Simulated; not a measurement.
# The 3-layer 2H-WS2 (2H stacking) under a gate, part 2 of 2

Aim: charge, voltage and capacitance of the 3-layer 2H-WS2 (2H stacking) in a field-effect set-up.

Plane-wave DFT, PBE-D3(BJ), built-in PAW (the session's first sound run).

So far. Step 11 (Gated layer, added electrons -10×10¹³ per cm²): Against the uncharged case this takes -8.47 V.

## Step 12: The series together (continued)

Work function of the face away from the gate. Table of work function of the far face by added electrons:

```csv
added electrons (1e13 /cm²),work function of the far face (eV)
-10.00,5.20
-6.00,5.15
-3.00,5.12
-1.00,5.11
0.00,4.59
1.00,4.09
3.00,4.14
6.00,4.19
10.00,4.24
```

By hand: 10¹³ electrons per cm² are 0.001 e/Å², which by Gauss's law end a field of 0.181 V/Å. At 10×10¹³ holes per cm² the field towards a gate is 1.810 V/Å, which over the 5 Å from the outer atoms would drop 9.05 V; the run needs 8.47 V.

## Step 13: Varying the input

This step: plane-wave DFT, PBE-D3(BJ), built-in PAW, but for the change named below.

A run with a changed input: it repeats the earlier run at 1 × 10¹³ added electrons per cm² with hamiltonian.dispersion from d3bj to d3bjatm and scf.mixing.preconditioner to none.

input.yaml

```yaml
crystal:
  lattice:
    - [3.1559230428, 0.0, 0.0]
    - [-1.5779615214, 2.7331095275, 0.0]
    - [0.0, 0.0, 61.7123057853]
  atoms:
    - { symbol: S, position: [0.3333333333, 0.6666666667, 0.3759379868] }
    - { symbol: W, position: [0.0, 0.0, 0.401488514] }
    - { symbol: S, position: [0.3333333333, 0.6666666667, 0.4270083684] }
    - { symbol: S, position: [0.0, 0.0, 0.4744900104] }
    - { symbol: W, position: [0.3333333333, 0.6666666667, 0.5] }
    - { symbol: S, position: [0.0, 0.0, 0.5255099896] }
    - { symbol: S, position: [0.3333333333, 0.6666666667, 0.5729916316] }
    - { symbol: W, position: [0.0, 0.0, 0.598511486] }
    - { symbol: S, position: [0.3333333333, 0.6666666667, 0.6240620132] }
  periodic: [true, true, false]
  symmetry: { detect: true }
total_charge: -0.008625
kpoints:
  mp_grid: { grid: [54, 54, 1] }
  band_path:
    path: [[0, 0, 0], [0.5, 0, 0], [0.33333333, 0.33333333, 0], [0, 0, 0]]
    npoints: 16
hamiltonian:
  xc: pbe
  dispersion: d3bjatm
scf:
  occupations: { method: fermi_dirac, width: 0.02585 }
  convergence: { dr2_threshold: 1.0e-10 }
  mixing: { preconditioner: none }
output:
  forces: true
  eigenvalues: true
  write_potential: true
  write_density: true
  volumetric_format: npy
external_charges:
  - { charge: 0, barrier: 10, axis: 3, height: 42.012, sigma: 0.25 }
  - { charge: 0.008625, axis: 3, height: 43.512, sigma: 0.5 }
```

On the command line:

```bash
> dft run input.yaml --threads 4 --pin off --max-ram 16384MiB --backend cpu --events-out ev --progress --plain --runs-dir out
```

It took 9 min on 4 threads of Arm Neoverse V1, shared host; peak memory 4.2 GiB.

This step gave:

* energy at zero smearing: -36577.5107 eV
* potential beyond the upper barrier and gate, less the barrier, from the Fermi level: 3.213 eV

Electronic bands along the path, in eV, zero at the Fermi level:

```csv
point,band 36,band 37,band 38,band 39,band 40,band 41,band 42,band 43
Γ,-3.00,-2.07,-1.47,-1.08,1.21,1.21,1.28,1.28
halfway,-3.04,-2.65,-2.55,-2.48,0.40,0.68,0.81,0.92
M,-2.77,-2.73,-2.62,-2.53,1.24,1.33,1.37,1.59
halfway,-3.68,-2.22,-2.10,-1.98,0.90,0.99,1.05,1.69
K,-3.97,-1.77,-1.67,-1.56,0.21,0.30,0.34,1.13
halfway,-2.93,-2.61,-2.53,-2.48,0.04,0.33,0.68,1.06
Γ,-3.00,-2.07,-1.47,-1.08,1.21,1.21,1.28,1.28
```

```csv
quantity,this run,earlier run,difference
"potential beyond the upper barrier and gate, less the barrier, from the Fermi level (eV)",3.213,3.213,0
```

Nothing in the table moves by 0.01 in its unit. The run took 22 SCF cycles against 18.

The path shows an indirect gap of 1.12 eV (valence top at Γ, conduction bottom between K and Γ). The least direct gap is 1.76 eV.

## Step 14: The same run with other settings

This step: plane-wave DFT, PBE-D3(BJ), built-in PAW.

Another changed input: it repeats the earlier run at 1 × 10¹³ added electrons per cm² with basis.xc_grid to 1, crystal.symmetry from detect: true to detect: false, scf.occupations.method from fermi_dirac to gaussian and scf.occupations.width from 0.02585 to 0.025.

Edit input.yaml of step 13 so:

```diff
@@ -16,3 +16,3 @@
   periodic: [true, true, false]
-  symmetry: { detect: true }
+  symmetry: { detect: false }
 total_charge: -0.008625
@@ -25,7 +25,6 @@
   xc: pbe
-  dispersion: d3bjatm
+  dispersion: d3bj
 scf:
-  occupations: { method: fermi_dirac, width: 0.02585 }
+  occupations: { method: gaussian, width: 0.025 }
   convergence: { dr2_threshold: 1.0e-10 }
-  mixing: { preconditioner: none }
 output:
@@ -39 +38,3 @@
   - { charge: 0.008625, axis: 3, height: 43.512, sigma: 0.5 }
+basis:
+  xc_grid: 1
```

Wall time 45 min (4 threads); peak memory 13 GiB; 3 h of CPU time.

Numbers from this step:

```yaml
energy_at_zero_smearing: -36577.6909 eV
potential_beyond_the_upper_barrier_and_gate_less_the_barrier_from_the_fermi_level: 3.182 eV
```

The electronic bands at the labelled points (eV, zero at the Fermi level):

```csv
point,band 36,band 37,band 38,band 39,band 40,band 41,band 42,band 43
Γ,-3.03,-2.10,-1.50,-1.11,1.18,1.18,1.25,1.25
halfway,-3.07,-2.68,-2.58,-2.51,0.37,0.65,0.78,0.89
M,-2.80,-2.76,-2.65,-2.56,1.21,1.30,1.34,1.56
halfway,-3.71,-2.25,-2.13,-2.01,0.87,0.96,1.02,1.66
K,-4.00,-1.80,-1.70,-1.59,0.18,0.27,0.31,1.09
halfway,-2.96,-2.64,-2.56,-2.51,0.00,0.30,0.65,1.03
Γ,-3.03,-2.10,-1.50,-1.11,1.18,1.18,1.25,1.25
```

```csv
quantity,this run,earlier run,difference
"potential beyond the upper barrier and gate, less the barrier, from the Fermi level (eV)",3.182,3.213,-0.031
```

It moves by -0.0308 eV.

No band crosses the Fermi level on this path.

## Step 15: Results

| Item | Value |
| --- | --- |
| gap with uncharged gates | 1.13 eV |
| gate voltage at 10×10¹³ holes per cm² | -8.47 V |
| gate voltage at 10×10¹³ electrons per cm² | +7.80 V |
| total capacitance near 8×10¹³ holes per cm² | 2.08 µF/cm² |

**Reading.** Putting 10×10¹³ holes per cm² on the layer takes -8.47 V on the gate; how far the Fermi level moves against the bands is taken for single layers without spin and with an even electron count alone. Between the first holes and the first electrons the voltage runs over 2.75 V: the drop across the plates for that charge, plus the way of the Fermi level through the region of the 1.13 eV gap. The zero of the voltage lies where the smearing puts the uncharged Fermi level. Plates 5 Å apart would give 1.77 µF/cm² in vacuum; the computed total runs from 1.1 to 2.33 µF/cm². A value over that of the plates means that the screening charge has its centre outside the outer atoms; a low density of states works the other way. Few carriers sample few k-points, so the slopes at the lowest densities depend on the mesh and on the temperature. The gates are charged sheets behind model barriers, not atoms. Spin-orbit coupling is left out, which matters for the bands of elements this heavy.

[Logs are printed without paths, hosts, clocks, repeated set-up lines and the standing remarks that a program may print on its own settings, such as how far it seeks lower states.]

[Hosts, paths, dates, database ids (printed as entryN), source tags and the programs' standing remarks are cut or masked in the printed files.]

[Maps of the electrostatic potential energy from the program leave out the sawtooth potential of an applied field or a dipole correction, so their vacuum need not be flat; planar profiles and work functions include it.]
